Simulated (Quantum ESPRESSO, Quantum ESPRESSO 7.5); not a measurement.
# 1T-BiTeBr, 1 layer, stepped through the field along the normal

Aim: how the results for 1T-BiTeBr, 1 layer change with the field along the normal.

Method: plane-wave DFT, PBE, PseudoDojo fully relativistic norm-conserving pseudopotentials (geometry by pw.x at PBE-D3(BJ), GBRV ultrasoft), in Quantum ESPRESSO 7.5.

## (1) Set-up

The cell holds 3 atoms: 1 Br, 1 Bi and 1 Te. Its edges and angles: a = 4.296 Å, b = 4.296 Å, c = 20.111 Å, α = 90.0°, β = 90.0°, γ = 120.0°. It derives from BiTeBr. Vacuum lies along c.

Set-up: Cell and atoms are relaxed without a field with a D3(BJ) correction and then held. Sawtooth field with dipole correction, 17 Å of vacuum in the starting cell, Fermi-Dirac smearing of 0.002 Ry; bands along a path at each field. Spin-orbit coupling with fully relativistic files.

Members -0.1, 0.2 and -0.2 took the same steps and show in the table alone.

This sheet is a model structure: its symmetry is held, and its stability is not tested here.

## (2) Relaxing cell and ions of the reference

What the set-up leaves free in this member is relaxed.

Contents of ref.relax.in:

```
&control
  prefix = 'ref.relax'
  outdir = './out'
  pseudo_dir = './pseudo'
  nstep = 80
  forc_conv_thr = 0.0004
  calculation = 'vc-relax'
  etot_conv_thr = 1e-06
/
&system
  ibrav = 0
  nat = 3
  ntyp = 3
  ecutwfc = 50
  ecutrho = 250
  vdw_corr = 'grimme-d3'
  dftd3_version = 4
  occupations = 'smearing'
  smearing = 'fd'
  degauss = 0.004
/
&electrons
  conv_thr = 1e-09
  mixing_beta = 0.4
  electron_maxstep = 120
  mixing_mode = 'plain'
/
&ions
/
&cell
  cell_dofree = '2Dxy'
  press_conv_thr = 0.3
/
ATOMIC_SPECIES
  Br  79.9040  br_pbe_v1.4.uspp.F.UPF
  Bi  208.9804  bi_pbe_v1.uspp.F.UPF
  Te  127.6000  te_pbe_v1.uspp.F.UPF
CELL_PARAMETERS angstrom
  4.29650000000000 0.00000000000000 0.00000000000000
  -2.14825000000000 3.72087814735984 0.00000000000000
  0.00000000000000 0.00000000000000 20.11082310012416
ATOMIC_POSITIONS crystal
  Br  0.666666666700 0.333333333300 0.422657986582
  Bi  0.000000000000 0.000000000000 0.495460861673
  Te  0.333333333300 0.666666666700 0.577342013418
K_POINTS automatic
  6 6 1 0 0 0
```

On the command line:

```console
$ OMP_NUM_THREADS=1 mpirun -n 4 pw.x -nk 2 -in ref.relax.in > ref.relax.out
```

The program printed:

```text
Program PWSCF v.7.5 starts
[citation notice left out]

     Parallel version (MPI & OpenMP), running on       4 processor cores
     Number of MPI processes:                 4
     Threads/MPI process:                     1

     MPI processes distributed on     1 nodes
[...]
Current dimensions of program PWSCF are:
     Max number of different atomic species (ntypx) = 10
     Max number of k-points (npk) =  40000
     Max angular momentum in pseudopotentials (lmaxx) =  4
     Message from routine setup:
     using ibrav=0 with symmetry is DISCOURAGED, use correct ibrav instead

     K-points division:     npool     =       2
     R & G space division:  proc/nbgrp/npool/nimage =       2
     Subspace diagonalization in iterative solution of the eigenvalue problem:
     a serial algorithm will be used

     Parallelization info
     --------------------
     sticks:   dense  smooth     PW     G-vecs:    dense   smooth      PW
     Min         571     456    126                72410    51840    7956
     Max         576     457    127                72411    51855    7975
     Sum        1147     913    253               144821   103695   15931

     Using Slab Decomposition

     bravais-lattice index     =            0
     lattice parameter (alat)  =       8.1192  a.u.
     unit-cell volume          =    2169.6352 (a.u.)^3
     number of atoms/cell      =            3
     number of atomic types    =            3
     number of electrons       =        28.00
     number of Kohn-Sham states=           18
     kinetic-energy cutoff     =      50.0000  Ry
     charge density cutoff     =     250.0000  Ry
     scf convergence threshold =      1.0E-09
     mixing beta               =       0.4000
     number of iterations used =            8  plain     mixing
     energy convergence thresh.=      1.0E-06
     force convergence thresh. =      4.0E-04
     press convergence thresh. =      3.0E-01
     Exchange-correlation= SLA  PW   PBE  PBE
                           (   1   4   3   4   0   0   0)
     nstep                     =           80

     celldm(1)=   8.119208  celldm(2)=   0.000000  celldm(3)=   0.000000
     celldm(4)=   0.000000  celldm(5)=   0.000000  celldm(6)=   0.000000

     crystal axes: (cart. coord. in units of alat)
               a(1) = (   1.000000   0.000000   0.000000 )
               a(2) = (  -0.500000   0.866025   0.000000 )
               a(3) = (   0.000000   0.000000   4.680746 )

     reciprocal axes: (cart. coord. in units 2 pi/alat)
               b(1) = (  1.000000  0.577350 -0.000000 )
               b(2) = (  0.000000  1.154701  0.000000 )
               b(3) = (  0.000000 -0.000000  0.213641 )

     PseudoPot. # 1 for Br read from file:
     ./pseudo/br_pbe_v1.4.uspp.F.UPF
     Pseudo is Ultrasoft + core correction, Zval =  7.0
     Generated by new atomic code, or converted to UPF format
     Using radial grid of  879 points,  6 beta functions with:
                l(1) =   0
                l(2) =   0
                l(3) =   1
                l(4) =   1
                l(5) =   2
                l(6) =   2
     Q(r) pseudized with  8 coefficients,  rinner =    1.100   1.100   1.100
                                                       1.100   1.100

     PseudoPot. # 2 for Bi read from file:
     ./pseudo/bi_pbe_v1.uspp.F.UPF
     Pseudo is Ultrasoft + core correction, Zval = 15.0
     Generated by new atomic code, or converted to UPF format
     Using radial grid of  899 points,  6 beta functions with:
                l(1) =   0
                l(2) =   0
                l(3) =   1
                l(4) =   1
                l(5) =   2
                l(6) =   2
     Q(r) pseudized with  6 coefficients,  rinner =    1.000   1.000   1.000
                                                       1.000   1.000

     PseudoPot. # 3 for Te read from file:
     ./pseudo/te_pbe_v1.uspp.F.UPF
     Pseudo is Ultrasoft + core correction, Zval =  6.0
     Generated by new atomic code, or converted to UPF format
     Using radial grid of  891 points,  5 beta functions with:
                l(1) =   0
                l(2) =   0
                l(3) =   1
                l(4) =   1
                l(5) =   2
     Q(r) pseudized with  6 coefficients,  rinner =    1.800   1.800   1.800
                                                       1.800   1.800

     atomic species   valence    mass     pseudopotential
     Br                7.00    79.90400     Br( 1.00)
     Bi               15.00   208.98040     Bi( 1.00)
     Te                6.00   127.60000     Te( 1.00)

      6 Sym. Ops. (no inversion) found

   Cartesian axes

     site n.     atom                  positions (alat units)
         1        Br     tau(   1) = (   0.5000000   0.2886751   1.9783545  )
         2        Bi     tau(   2) = (   0.0000000   0.0000000   2.3191262  )
         3        Te     tau(   3) = (  -0.0000000   0.5773503   2.7023910  )

     --------------------------------------------
     DFT-D3 Dispersion Correction (3-body terms):
     --------------------------------------------
       Reference C6 values for interpolation:

         atom   Coordination number   C6
         Br         0.000           334.26
         Br         0.997           338.48
         Te         0.000           851.07
         Te         0.981           850.20
         Te         1.964           837.16
         Bi         0.000          1235.06
         Bi         0.982          1188.09
         Bi         1.966          1132.10
         Bi         2.950          1067.76

       Values used:

         atom   Coordination number  R0_AB[au]  C6      C8
         Br         2.955            3.181    338.47  21401.43
         Bi         6.049            3.890   1067.76 147315.96
         Te         3.046            3.676    837.16  84978.06

         Molecular C6 ( Ry / a.u.^6 ) =      6384.53

     number of k points=     7  Fermi-Dirac smearing, width (Ry)=  0.0040
                       cart. coord. in units 2pi/alat
        k(    1) = (   0.0000000   0.0000000   0.0000000), wk =   0.0555556
        k(    2) = (   0.0000000   0.1924501   0.0000000), wk =   0.3333333
        k(    3) = (   0.0000000   0.3849002   0.0000000), wk =   0.3333333
        k(    4) = (   0.0000000  -0.5773503   0.0000000), wk =   0.1666667
        k(    5) = (   0.1666667   0.2886751   0.0000000), wk =   0.3333333
        k(    6) = (   0.1666667   0.4811252   0.0000000), wk =   0.6666667
        k(    7) = (   0.3333333   0.5773503   0.0000000), wk =   0.1111111

[...]
number of bfgs steps    =   3
[...]
new trust radius        =       0.1561763551 bohr
[...]
!    total energy              =    -258.78185085 Ry
[...]
Total force =     0.009407     Total SCF correction =     0.000035
[...]
number of bfgs steps    =   4
[...]
new trust radius        =       0.0434742252 bohr
[...]
!    total energy              =    -258.78212709 Ry
[...]
Total force =     0.003755     Total SCF correction =     0.000010
[...]
number of bfgs steps    =   5
[...]
new trust radius        =       0.0140791148 bohr
[...]
!    total energy              =    -258.78220962 Ry
[...]
Total force =     0.002258     Total SCF correction =     0.000024
[...]
number of bfgs steps    =   6
[...]
new trust radius        =       0.0154870263 bohr
[...]
!    total energy              =    -258.78234160 Ry
[...]
Total force =     0.000882     Total SCF correction =     0.000002
[...]
number of bfgs steps    =   7
[...]
new trust radius        =       0.0232305394 bohr
[...]
!    total energy              =    -258.78257787 Ry
[...]
Total force =     0.001483     Total SCF correction =     0.000004
[...]
number of bfgs steps    =   8
[...]
new trust radius        =       0.0348458091 bohr
[...]
!    total energy              =    -258.78285653 Ry
[...]
Total force =     0.003222     Total SCF correction =     0.000011
[...]
number of bfgs steps    =   9
[...]
new trust radius        =       0.0522687137 bohr
[...]
!    total energy              =    -258.78315513 Ry
[...]
Total force =     0.004655     Total SCF correction =     0.000006
[...]
number of bfgs steps    =  10
[...]
new trust radius        =       0.0682899579 bohr
[...]
!    total energy              =    -258.78335239 Ry
[...]
Total force =     0.004688     Total SCF correction =     0.000006
[...]
number of bfgs steps    =  11
[...]
new trust radius        =       0.0095893310 bohr
[...]
!    total energy              =    -258.78339143 Ry
[...]
Total force =     0.003100     Total SCF correction =     0.000018
[...]
number of bfgs steps    =  12
[...]
new trust radius        =       0.0113343509 bohr
[...]
!    total energy              =    -258.78341032 Ry
[...]
Total force =     0.000839     Total SCF correction =     0.000003
[...]
number of bfgs steps    =  13
[...]
new trust radius        =       0.0020917275 bohr
[...]
Self-consistent Calculation

     iteration #  1     ecut=    50.00 Ry     beta= 0.40
     Davidson diagonalization with overlap
     ethr =  1.00E-06,  avg # of iterations =  2.0

     Threshold (ethr) on eigenvalues was too large:
     Diagonalizing with lowered threshold

     Davidson diagonalization with overlap
     ethr =  2.80E-09,  avg # of iterations =  4.9

     negative rho (up, down):  4.444E-02 0.000E+00

     total cpu time spent up to now is      245.0 secs

     total energy              =    -258.78341119 Ry
     estimated scf accuracy    <       0.00000017 Ry

[...]
iteration #  7     ecut=    50.00 Ry     beta= 0.40
[...]
negative rho (up, down):  4.444E-02 0.000E+00

[...]
End of self-consistent calculation

          k = 0.0000 0.0000 0.0000 ( 12835 PWs)   bands (ev):

   -24.7894 -24.7894 -24.7789 -24.7727 -24.7727 -16.5472 -14.0674 -10.4125
    -4.1799  -3.9350  -3.9350  -2.8299  -2.5887  -2.5887  -0.7038   0.2252
     0.2252   2.8105

          k =-0.0000 0.1936 0.0000 ( 12936 PWs)   bands (ev):

   -24.7911 -24.7848 -24.7765 -24.7755 -24.7733 -16.4546 -13.8831 -10.5818
    -4.7875  -4.2861  -4.1803  -3.5124  -2.7927  -2.4662  -0.2091   0.5946
     0.6967   3.1240

          k =-0.0000 0.3871 0.0000 ( 12976 PWs)   bands (ev):

   -24.7962 -24.7811 -24.7768 -24.7732 -24.7700 -16.2590 -13.3786 -11.1261
    -5.8262  -4.8254  -4.6105  -3.5908  -3.0754  -2.9998   0.0302   1.0079
     1.2481   3.2055

          k = 0.0000-0.5807 0.0000 ( 13030 PWs)   bands (ev):

   -24.7993 -24.7833 -24.7761 -24.7698 -24.7668 -16.1554 -12.9400 -11.6228
    -6.2251  -4.9558  -4.8002  -3.6908  -3.2359  -3.1875   0.1488   1.1004
     1.1337   2.9294

          k = 0.1676 0.2903 0.0000 ( 12931 PWs)   bands (ev):

   -24.7923 -24.7814 -24.7790 -24.7748 -24.7708 -16.3098 -13.5316 -10.9476
    -5.3052  -5.2041  -4.3840  -3.5913  -3.3217  -2.5286   0.4019   0.6017
     1.2728   3.4948

          k = 0.1676 0.4839 0.0000 ( 12955 PWs)   bands (ev):

   -24.7944 -24.7812 -24.7791 -24.7734 -24.7673 -16.1578 -12.9475 -11.5913
    -5.9854  -5.3597  -4.9284  -3.7508  -3.3918  -2.8648   0.6043   0.9384
     1.3537   3.5150

[...]
the Fermi energy is    -1.5279 ev

!    total energy              =    -258.78341126 Ry
     estimated scf accuracy    <          3.4E-12 Ry
     smearing contrib. (-TS)   =      -0.00000000 Ry
     internal energy E=F+TS    =    -258.78341126 Ry

     The total energy is F=E-TS. E is the sum of the following terms:
     one-electron contribution =    -713.60250668 Ry
     hartree contribution      =     362.45486688 Ry
     xc contribution           =    -105.14675495 Ry
     ewald contribution        =     197.56546836 Ry
     DFT-D3 Dispersion         =      -0.05448488 Ry

     convergence has been achieved in   7 iterations

     negative rho (up, down):  4.444E-02 0.000E+00

     Forces acting on atoms (cartesian axes, Ry/au):

     atom    1 type  1   force =     0.00000000   -0.00000000   -0.00021513
     atom    2 type  2   force =     0.00000000   -0.00000000    0.00033505
     atom    3 type  3   force =     0.00000000    0.00000000   -0.00011992

     Total force =     0.000416     Total SCF correction =     0.000005

     Computing stress (Cartesian axis) and pressure

     negative rho (up, down):  4.444E-02 0.000E+00
          total   stress  (Ry/bohr**3)                   (kbar)     P=        0.01
   0.00000011   0.00000000   0.00000000            0.02        0.00        0.00
   0.00000000   0.00000011   0.00000000            0.00        0.02        0.00
   0.00000000   0.00000000  -0.00000011            0.00        0.00       -0.02

     Energy error            =      9.4E-07 Ry
     Gradient error          =      3.4E-04 Ry/Bohr
     Cell gradient error     =      1.6E-02 kbar

     bfgs converged in  15 scf cycles and  14 bfgs steps
     (criteria: energy <  1.0E-06 Ry, force <  4.0E-04 Ry/Bohr, cell <  3.0E-01 kbar)

     End of BFGS Geometry Optimization

     Final enthalpy           =    -258.7834112646 Ry

     File ./out/ref.relax.bfgs deleted, as requested
Begin final coordinates
     new unit-cell volume =   2145.02378 a.u.^3 (   317.85973 Ang^3 )
     density =      2.17577 g/cm^3

CELL_PARAMETERS (angstrom)
   4.272061695   0.000000000   0.000000000
  -2.136030848   3.699713955   0.000000000
   0.000000000   0.000000000  20.110823100

ATOMIC_POSITIONS (crystal)
Br               0.6666666667        0.3333333333        0.4081919705
Bi              -0.0000000000       -0.0000000000        0.4996006893
Te               0.3333333333
```

It took 4.7 min on 4 MPI ranks of Arm Neoverse V1, shared host; peak memory 0.84 GiB.

Relaxation path:

| step | energy less that of the first step (eV) | largest force (eV/Å) | volume (Å³) |
| --- | --- | --- | --- |
| 1 | 0.0000 | 1.6224 | 321.51 |
| 2 | -0.0923 | 1.3532 | 323.31 |
| 3 | -0.1733 | 1.0755 | 325.16 |
| 4 | -0.2591 | 0.6908 | 327.73 |
| 5 | -0.3176 | 0.1784 | 331.20 |
| 6 | -0.3214 | 0.0763 | 331.76 |
| 7 | -0.3225 | 0.0474 | 331.52 |
| 8 | -0.3243 | 0.0163 | 330.82 |
| 9 | -0.3275 | 0.0271 | 329.19 |
| 10 | -0.3313 | 0.0663 | 326.76 |
| 11 | -0.3353 | 0.0977 | 323.14 |
| 12 | -0.3380 | 0.0961 | 318.43 |
| 13 | -0.3386 | 0.0607 | 317.77 |
| 14 | -0.3388 | 0.0176 | 317.72 |
| 15 | -0.3388 | 0.0086 | 317.86 |
| 16 | -0.3389 | 0.0088 | 317.86 |

| cell as run | before | after | change |
| --- | --- | --- | --- |
| a (Å) | 4.296 | 4.272 | -0.6 % |
| b (Å) | 4.296 | 4.272 | -0.6 % |

The atoms that moved most (Å, along periodic axes as changes of fractional coordinates times the final cell, across vacuum about the mean position):

| atom | dx | dy | dz | length |
| --- | --- | --- | --- | --- |
| Br1 | 0.000 | 0.000 | -0.291 | 0.291 |
| Te3 | 0.000 | 0.000 | 0.208 | 0.208 |
| Bi2 | 0.000 | 0.000 | 0.083 | 0.083 |

Final coordinates:

```
Br Bi Te
1.0
     4.27206    0.00000    0.00000
    -2.13603    3.69971    0.00000
     0.00000    0.00000   20.11082
Br Bi Te
1 1 1
Direct
  0.66667 0.33333 0.40819
  0.00000 0.00000 0.49960
  0.33333 0.66667 0.58767
```

 The last row is no step: it is a fresh SCF in the final cell with a new plane-wave basis, -0 meV from the row before.

This step gave:

- free energy: -3520.9277 eV
- Fermi energy: -1.528 eV

[end of part 1 of 4]

[Logs are printed without paths, hosts, clocks, repeated set-up lines and the standing remarks that a program may print on its own settings, such as how far it seeks lower states.]

[Hosts, paths, dates, database ids (printed as entryN), source tags and the programs' standing remarks are cut or masked in the printed files.]

[Maps of the electrostatic potential energy from the unnamed code leave out the sawtooth potential of an applied field or a dipole correction, so their vacuum need not be flat; planar profiles and work functions include it.]
